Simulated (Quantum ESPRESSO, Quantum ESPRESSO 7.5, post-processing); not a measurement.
# 2H-WSe2 on 2H-WS2, AA' stacking, stepped through the field along the normal

What law, if any, do the results for 2H-WSe2 on 2H-WS2, AA' stacking follow against the field along the normal?

Program: Quantum ESPRESSO 7.5. Level of theory: plane-wave DFT, PBE, GBRV ultrasoft pseudopotentials (geometry by pw.x at PBE-D3(BJ), GBRV ultrasoft). Results are calculated unless marked as measured.

Report form: the programs' logs are mostly left out.

### 1. Starting point

The cell holds 6 atoms: 2 S, 2 W and 2 Se. Cell: a = 3.250 Å, b = 3.250 Å, c = 27.416 Å, α = 90.0°, β = 90.0°, γ = 120.0°. Vacuum lies along c.

As a file:

```cif
data_structure
_symmetry_space_group_name_H-M 'P 1'
_symmetry_Int_Tables_number 1
_cell_length_a 3.2500
_cell_length_b 3.2500
_cell_length_c 27.4160
_cell_angle_alpha 90.000
_cell_angle_beta 90.000
_cell_angle_gamma 120.000
_cell_volume 250.78
loop_
_atom_site_label
_atom_site_type_symbol
_atom_site_fract_x
_atom_site_fract_y
_atom_site_fract_z
_atom_site_occupancy
S1 S 0.33333 0.66667 0.31004 1
W2 W 0.00000 0.00000 0.37343 1
S3 S 0.33333 0.66667 0.43681 1
Se4 Se 0.00000 0.00000 0.55353 1
W5 W 0.33333 0.66667 0.62175 1
Se6 Se 0.00000 0.00000 0.68996 1
```

Set-up: Cell and atoms are relaxed without a field with a D3(BJ) correction and then held. Sawtooth field with dipole correction, 17 Å of vacuum in the starting cell, Fermi-Dirac smearing of 0.002 Ry; bands along a path at each field.

Members -0.05, 0.1, -0.1, 0.2, -0.2, 0.3 and -0.3 took the same steps and show in the table alone.

### 2. Relaxing cell and ions of the reference

What the set-up leaves free in this member is relaxed.

File ref.relax.in:

```
&control
  prefix = 'ref.relax'
  outdir = './out'
  pseudo_dir = './pseudo'
  nstep = 80
  forc_conv_thr = 0.0004
  calculation = 'vc-relax'
  etot_conv_thr = 1e-06
/
&system
  ibrav = 0
  nat = 6
  ntyp = 3
  ecutwfc = 50
  ecutrho = 250
  vdw_corr = 'grimme-d3'
  dftd3_version = 4
  occupations = 'smearing'
  smearing = 'fd'
  degauss = 0.004
/
&electrons
  conv_thr = 1e-09
  mixing_beta = 0.4
  electron_maxstep = 120
  mixing_mode = 'plain'
/
&ions
/
&cell
  cell_dofree = '2Dxy'
  press_conv_thr = 0.3
/
ATOMIC_SPECIES
  S   32.0600  s_pbe_v1.4.uspp.F.UPF
  W   183.8400  w_pbe_v1.2.uspp.F.UPF
  Se  78.9710  se_pbe_v1.uspp.F.UPF
CELL_PARAMETERS angstrom
  3.25000000000000 0.00000000000000 0.00000000000000
  -1.62500000000000 2.81458256229943 0.00000000000000
  0.00000000000000 0.00000000000000 27.41596816632386
ATOMIC_POSITIONS crystal
  S   0.333333333300 0.666666666700 0.310038294049
  W   0.000000000000 0.000000000000 0.373425080380
  S   0.333333333300 0.666666666700 0.436811866711
  Se  0.000000000000 0.000000000000 0.553532165647
  W   0.333333333300 0.666666666700 0.621746935799
  Se  0.000000000000 0.000000000000 0.689961705951
K_POINTS automatic
  12 12 1 0 0 0
```

Run with:

```
$ OMP_NUM_THREADS=1 mpirun -n 4 pw.x -nk 4 -in ref.relax.in > ref.relax.out
```

Wall time 20 min (4 MPI ranks of Arm Neoverse V2, shared host); peak memory 1.4 GiB; 79 min of CPU time.

Relaxation path (22 of 24):

| step | energy less that of the first step (eV) | largest force (eV/Å) | volume (Å³) |
| --- | --- | --- | --- |
| 1 | 0.0000 | 2.8990 | 250.78 |
| 2 | -0.5842 | 2.0590 | 246.69 |
| 3 | -0.9503 | 0.9324 | 242.88 |
| 4 | -1.0215 | 0.1294 | 241.05 |
| 5 | -1.0285 | 0.1249 | 242.07 |
| 6 | -1.0341 | 0.1319 | 243.20 |
| 8 | -1.0409 | 0.0563 | 245.91 |
| 9 | -1.0411 | 0.0466 | 246.01 |
| 10 | -1.0415 | 0.0565 | 246.05 |
| 11 | -1.0420 | 0.0726 | 246.09 |
| 12 | -1.0428 | 0.0951 | 246.14 |
| 13 | -1.0441 | 0.1224 | 246.20 |
| 14 | -1.0460 | 0.1563 | 246.27 |
| 15 | -1.0489 | 0.1982 | 246.36 |
| 16 | -1.0531 | 0.2489 | 246.47 |
| 17 | -1.0588 | 0.3060 | 246.61 |
| 19 | -1.0696 | 0.3610 | 246.83 |
| 20 | -1.0725 | 0.2989 | 246.67 |
| 21 | -1.0777 | 0.0565 | 246.10 |
| 22 | -1.0780 | 0.0035 | 246.02 |
| 23 | -1.0780 | 0.0003 | 246.03 |
| 24 | -1.0759 | 0.0004 | 246.03 |

| cell as run | before | after | change |
| --- | --- | --- | --- |
| a (Å) | 3.250 | 3.219 | -1.0 % |
| b (Å) | 3.250 | 3.219 | -1.0 % |

The atoms that moved most (Å, along periodic axes as changes of fractional coordinates times the final cell, across vacuum about the mean position):

| atom | dx | dy | dz | length |
| --- | --- | --- | --- | --- |
| S1 | 0.000 | 0.000 | 0.439 | 0.439 |
| Se6 | 0.000 | 0.000 | -0.416 | 0.416 |
| W2 | 0.000 | 0.000 | 0.257 | 0.257 |
| W5 | 0.000 | 0.000 | -0.257 | 0.257 |
| Se4 | 0.000 | 0.000 | -0.098 | 0.098 |
| S3 | 0.000 | 0.000 | 0.075 | 0.075 |

The relaxed structure:

```xyz
6
Lattice="3.2190 0.0000 0.0000 -1.6095 2.7877 0.0000 0.0000 0.0000 27.4160" Properties=species:S:1:pos:R:3
S     0.0000    1.8585    8.9389
W     0.0000    0.0000   10.4952
S     0.0000    1.8585   12.0505
Se    0.0000    0.0000   15.0780
W     0.0000    1.8585   16.7885
Se    0.0000    0.0000   18.4997
```

 The last row is no step: it is a fresh SCF in the final cell with a new plane-wave basis, +2 meV from the row before.

This step gave:

- free energy: -6178.9072 eV
- Fermi energy: 3.013 eV

### 3. Ground state, 0 V/Å

The self-consistent run of this member.

Level of this step: plane-wave DFT, PBE, GBRV ultrasoft pseudopotentials (Quantum ESPRESSO 7.5).

File m0.scf.in:

```
&control
  prefix = 'm0.scf'
  outdir = './out'
  pseudo_dir = './pseudo'
  calculation = 'scf'
  tprnfor = .true.
  tefield = .true.
  dipfield = .true.
/
&system
  ibrav = 0
  nat = 6
  ntyp = 3
  ecutwfc = 40
  ecutrho = 200
  occupations = 'smearing'
  smearing = 'fd'
  degauss = 0.002
  edir = 3
  emaxpos = 0.97
  eopreg = 0.04
  eamp = 0.0
  nbnd = 32
/
&electrons
  conv_thr = 1e-09
  mixing_beta = 0.4
  electron_maxstep = 120
  mixing_mode = 'plain'
/
ATOMIC_SPECIES
  S   32.0600  s_pbe_v1.4.uspp.F.UPF
  W   183.8400  w_pbe_v1.2.uspp.F.UPF
  Se  78.9710  se_pbe_v1.uspp.F.UPF
CELL_PARAMETERS angstrom
  3.21901358400000 0.00000000000000 0.00000000000000
  -1.60950679200000 2.78774753900000 0.00000000000000
  0.00000000000000 0.00000000000000 27.41596816600000
ATOMIC_POSITIONS crystal
  S   0.333333333300 0.666666666700 0.326046893600
  W   0.000000000000 0.000000000000 0.382812430000
  S   0.333333333300 0.666666666700 0.439544066900
  Se  0.000000000000 0.000000000000 0.549972544400
  W   0.333333333300 0.666666666700 0.612363363100
  Se  0.000000000000 0.000000000000 0.674776750500
K_POINTS automatic
  12 12 1 0 0 0
```

Run with:

```
$ OMP_NUM_THREADS=1 mpirun -n 4 pw.x -nk 4 -in m0.scf.in > m0.scf.out
```

Run time: 1.8 min. Hardware: 4 MPI ranks; peak memory 1.1 GiB; 7.2 min of CPU time.

This step gave:

* free energy: -6176.5567 eV
* Fermi energy: 3.006 eV
* dipole along the normal: 0.004435 e·Å
* valence top, on the run's zero: 2.521 eV
* conduction bottom, on the run's zero: 3.492 eV
* gap by band count: 0.9715 eV

### 4. Electrostatic potential, 0 V/Å

plot_num = 11 writes the bare and Hartree potential, from which vacuum levels or, in a crystal, the mean potential are read.

File m0.pot.in:

```
&inputpp
  prefix = 'm0.scf'
  outdir = './out'
  filplot = 'm0.pot.dat'
  plot_num = 11
/
```

Run with:

```
$ OMP_NUM_THREADS=1 mpirun -n 4 pp.x -in m0.pot.in > m0.pot.out
```

Wall time 1.2 s (4 MPI ranks); peak memory 0.17 GiB.

Read from the output:

```
slope of the potential above                                          : 5.64e-5 eV/Å
upper vacuum line continued to the top atoms, over the valence top    : 4.989 eV
slope of the potential below                                          : -3.82e-5 eV/Å
lower vacuum line continued to the bottom atoms, over the valence top : 5.078 eV
vacuum level at the upper face over the valence top of the mesh       : 4.989 eV
vacuum level at the lower face over the valence top of the mesh       : 5.078 eV
```

The potential energy, planar mean oscillates, so the rows of the table below give means over windows of 1 Å about each position, cut where the curve ends. Its maxima inside the range that stand out by 2 % of the span (Å: eV): 9.6: -6.89, 11.3: -6.93, 13.5: 4.04, 15.9: -5.38, 17.7: -5.37. Its minima: 9.0: -13.6, 10.5: -12.6, 12.0: -13.8, 15.1: -17.3, 16.8: -11.8, 18.5: -17.3.

Electrostatic potential energy of an electron, with the sawtooth; zero at the highest filled level of the SCF mesh. Potential energy, planar mean against z; means over each step:

z (Å), potential energy, planar mean (eV) and a bar from the least value:
```
        0        5.1 ##############################
        1        5.1 ##############################
        2        5.1 ##############################
        3        5.1 ##############################
        4        5.1 ##############################
        5        5.1 ##############################
        6        5.1 ##############################
        7        4.9 ##############################
        8        1.3 ########################
        9      -11.1 ####
       10       -9.6 ######
       11       -9.6 ######
       12      -11.1 ####
       13        1.2 ########################
       14        1.7 ########################
       15      -13.5 
       16       -7.7 #########
       17      -10.2 #####
       18      -10.3 #####
       19       -7.5 ##########
       20        4.1 ############################
       21        4.9 ##############################
       22        5.0 ##############################
       23        5.0 ##############################
       24        5.0 ##############################
       25        5.0 ##############################
       26        5.0 ##############################
       27        5.0 ##############################
```

### 5. Bands along a path, 0 V/Å

Bands along a path place the edges.

m0.bands.in, as its differences from the input of step 3:

```diff
@@ -1,7 +1,6 @@
 &control
-  prefix = 'm0.scf'
+  prefix = 'm0.bands'
   outdir = './out'
   pseudo_dir = './pseudo'
-  calculation = 'scf'
-  tprnfor = .true.
+  calculation = 'bands'
   tefield = .true.
@@ -25,6 +24,6 @@
 &electrons
-  conv_thr = 1e-09
+  conv_thr = 1e-07
   mixing_beta = 0.4
   electron_maxstep = 120
-  mixing_mode = 'plain'
+  mixing_mode = 'local-TF'
 /
@@ -45,3 +44,7 @@
   Se  0.000000000000 0.000000000000 0.674776750500
-K_POINTS automatic
-  12 12 1 0 0 0
+K_POINTS crystal_b
+4
+  0.0000000000 0.0000000000 0.0000000000 10
+  0.5000000000 0.0000000000 0.0000000000 10
+  0.3333333333 0.3333333333 0.0000000000 10
+  0.0000000000 0.0000000000 0.0000000000 1
```

Run with:

```
$ cp -r out/m0.scf.save out/m0.bands.save
$ cp out/m0.scf.xml out/m0.bands.xml
$ OMP_NUM_THREADS=1 mpirun -n 4 pw.x -nk 4 -in m0.bands.in > m0.bands.out
```

Wall time 42 s (4 MPI ranks); peak memory 0.45 GiB.

Numbers from this step:

| Property | Result |
| --- | --- |
| gap by band count | 0.9716 eV |

Band numbers count within the set of bands kept for display. Electronic bands along the path, in eV, zero at the highest filled level of the SCF mesh; v1 is the highest filled band, c1 the lowest empty one:

| point | v4 | v3 | v2 | v1 | c1 | c2 | c3 | c4 |
| --- | --- | --- | --- | --- | --- | --- | --- | --- |
| Γ | -0.96 | -0.96 | -0.81 | -0.10 | 2.11 | 2.11 | 2.29 | 2.29 |
| halfway | -1.76 | -1.47 | -1.31 | -1.09 | 1.58 | 1.80 | 2.01 | 2.45 |
| M | -2.07 | -1.59 | -1.10 | -0.68 | 2.01 | 2.47 | 2.77 | 2.91 |
| halfway | -2.69 | -2.35 | -1.15 | -0.36 | 1.69 | 2.44 | 2.71 | 2.94 |
| K | -2.89 | -2.53 | -0.71 | 0.00 | 0.97 | 1.97 | 2.33 | 2.97 |
| halfway | -1.92 | -1.52 | -1.36 | -0.77 | 1.24 | 1.69 | 2.07 | 2.27 |
| Γ | -0.96 | -0.96 | -0.81 | -0.10 | 2.11 | 2.11 | 2.29 | 2.29 |

Along this path the valence top lies at K and the conduction bottom at K.

### 6. SCF with pw.x, 0.05 V/Å

m1.scf.in, as its differences from the input of step 3:

```diff
@@ -1,3 +1,3 @@
 &control
-  prefix = 'm0.scf'
+  prefix = 'm1.scf'
   outdir = './out'
@@ -21,3 +21,3 @@
   eopreg = 0.04
-  eamp = 0.0
+  eamp = 0.00097235
   nbnd = 32
@@ -29,2 +29,3 @@
   mixing_mode = 'plain'
+  startingpot = 'file'
 /
```

Run with:

```
$ cp -r out/m0.scf.save out/m1.scf.save
$ OMP_NUM_THREADS=1 mpirun -n 4 pw.x -nk 4 -in m1.scf.in > m1.scf.out
```

The job ended after 1.7 min (4 MPI ranks; peak memory 1.1 GiB).

Numbers from this step:

```
free energy                          : -6176.5576 eV
Fermi energy                         : 3.018 eV
dipole along the normal              : 0.03125 e·Å
valence top, on the run's zero       : 2.553 eV
conduction bottom, on the run's zero : 3.481 eV
gap by band count                    : 0.9277 eV
```

### 7. SCF with pw.x, 0.4 V/Å

m9.scf.in, as its differences from the input of step 6:

```diff
@@ -1,3 +1,3 @@
 &control
-  prefix = 'm1.scf'
+  prefix = 'm9.scf'
   outdir = './out'
@@ -21,3 +21,3 @@
   eopreg = 0.04
-  eamp = 0.00097235
+  eamp = 0.00777876
   nbnd = 32
```

Run with:

```
$ cp -r out/m0.scf.save out/m9.scf.save
$ OMP_NUM_THREADS=1 mpirun -n 4 pw.x -nk 4 -in m9.scf.in > m9.scf.out
```

Wall time 3.2 min (4 MPI ranks); peak memory 1 GiB.

Numbers from this step:

```
free energy                          : -6176.6012 eV
Fermi energy                         : 3.084 eV
dipole along the normal              : 0.2187 e·Å
valence top, on the run's zero       : 2.771 eV
conduction bottom, on the run's zero : 3.397 eV
gap by band count                    : 0.6261 eV
```

### 8. Ground state, -0.4 V/Å

m10.scf.in, as its differences from the input of step 7:

```diff
@@ -1,3 +1,3 @@
 &control
-  prefix = 'm9.scf'
+  prefix = 'm10.scf'
   outdir = './out'
@@ -21,3 +21,3 @@
   eopreg = 0.04
-  eamp = 0.00777876
+  eamp = -0.00777876
   nbnd = 32
```

Run with:

```
$ cp -r out/m0.scf.save out/m10.scf.save
$ OMP_NUM_THREADS=1 mpirun -n 4 pw.x -nk 4 -in m10.scf.in > m10.scf.out
```

Elapsed: 2.8 min, on 4 MPI ranks; peak memory 1.1 GiB; 11 min of CPU time.

This step gave:

* free energy: -6176.5977 eV
* Fermi energy: 2.964 eV
* dipole along the normal: -0.2094 e·Å
* valence top, on the run's zero: 2.379 eV
* conduction bottom, on the run's zero: 3.581 eV
* gap by band count: 1.202 eV

### 9. The series side by side

The series in one table, energies over the lowest:

| the field along the normal | dipole (e Å) | gap along the path (eV) | upper vacuum line at the top atoms, over the zero (eV) | lower vacuum line at the bottom atoms, over the zero (eV) | energy (eV) |
| --- | --- | --- | --- | --- | --- |
| -0.4 V/Å | -0.2094 | 1.202 | 5.327 | 4.929 | 0.0036 |
| -0.3 V/Å | -0.1559 | 1.176 | 5.272 | 4.996 | 0.0219 |
| -0.2 V/Å | -0.1024 | 1.146 | 5.214 | 5.061 | 0.0348 |
| -0.1 V/Å | -0.04903 | 1.06 | 5.102 | 5.069 | 0.0424 |
| -0.05 V/Å | -0.0223 | 1.015 | 5.045 | 5.074 | 0.0441 |
| 0 V/Å | 0.004435 | 0.9716 | 4.989 | 5.078 | 0.0446 |
| 0.05 V/Å | 0.03125 | 0.9286 | 4.932 | 5.084 | 0.0437 |
| 0.1 V/Å | 0.05788 | 0.8839 | 4.877 | 5.089 | 0.0415 |
| 0.2 V/Å | 0.1114 | 0.7969 | 4.767 | 5.101 | 0.0330 |
| 0.3 V/Å | 0.165 | 0.7111 | 4.658 | 5.116 | 0.0192 |
| 0.4 V/Å | 0.2187 | 0.6274 | 4.549 | 5.134 | 0.0000 |

### 10. Worked from the printed numbers

4πα/A = 180.95 × 0.5347 e Å²/V / 8.974 Å² = 10.78 Å.

In linear response the energy changes by −(p₀ + p)E/2: at 0.2 V/Å, −(0.0044 + 0.1114) × 0.2/2 = -0.0116 eV; the runs give -0.0116 eV.

### 11. Outcome

```yaml
4pi_alpha_a_from_the_weak_fields: 10.78 Å
gap_along_the_path_at_minus_0p4_v_a_and_at_0p4_v_a: 1.20, 0.63 eV
upper_vacuum_line_at_the_top_atoms_over_the_zero_at_minus_0p4_v_a_and_at_0p4_v_a: 5.33, 4.55 eV
lower_vacuum_line_at_the_bottom_atoms_over_the_zero_at_minus_0p4_v_a_and_at_0p4_v_a: 4.93, 5.13 eV
```

**Reading.** The series holds 11 members; 4πα/A from the weak fields: 10.78 Å (PBE, GBRV ultrasoft). The strongest fields leave the weak-field line by 0.2 % of the induced dipole. From -0.4 V/Å to 0.4 V/Å the gap along the path falls from 1.20 to 0.63 eV. From -0.4 V/Å to 0.4 V/Å the upper vacuum line at the top atoms, over the zero falls from 5.33 to 4.55 eV. From -0.4 V/Å to 0.4 V/Å the lower vacuum line at the bottom atoms, over the zero rises from 4.93 to 5.13 eV. Ions are held; semilocal gaps are too small; in strong fields empty levels can belong to the vacuum; one stacking. The layers share one strained lattice.

[Logs are printed without paths, hosts, clocks, repeated set-up lines and the standing remarks that a program may print on its own settings, such as how far it seeks lower states.]

[Hosts, paths, dates, database ids (printed as entryN), source tags and the programs' standing remarks are cut or masked in the printed files.]

[Maps of the electrostatic potential energy from the unnamed code leave out the sawtooth potential of an applied field or a dipole correction, so their vacuum need not be flat; planar profiles and work functions include it.]
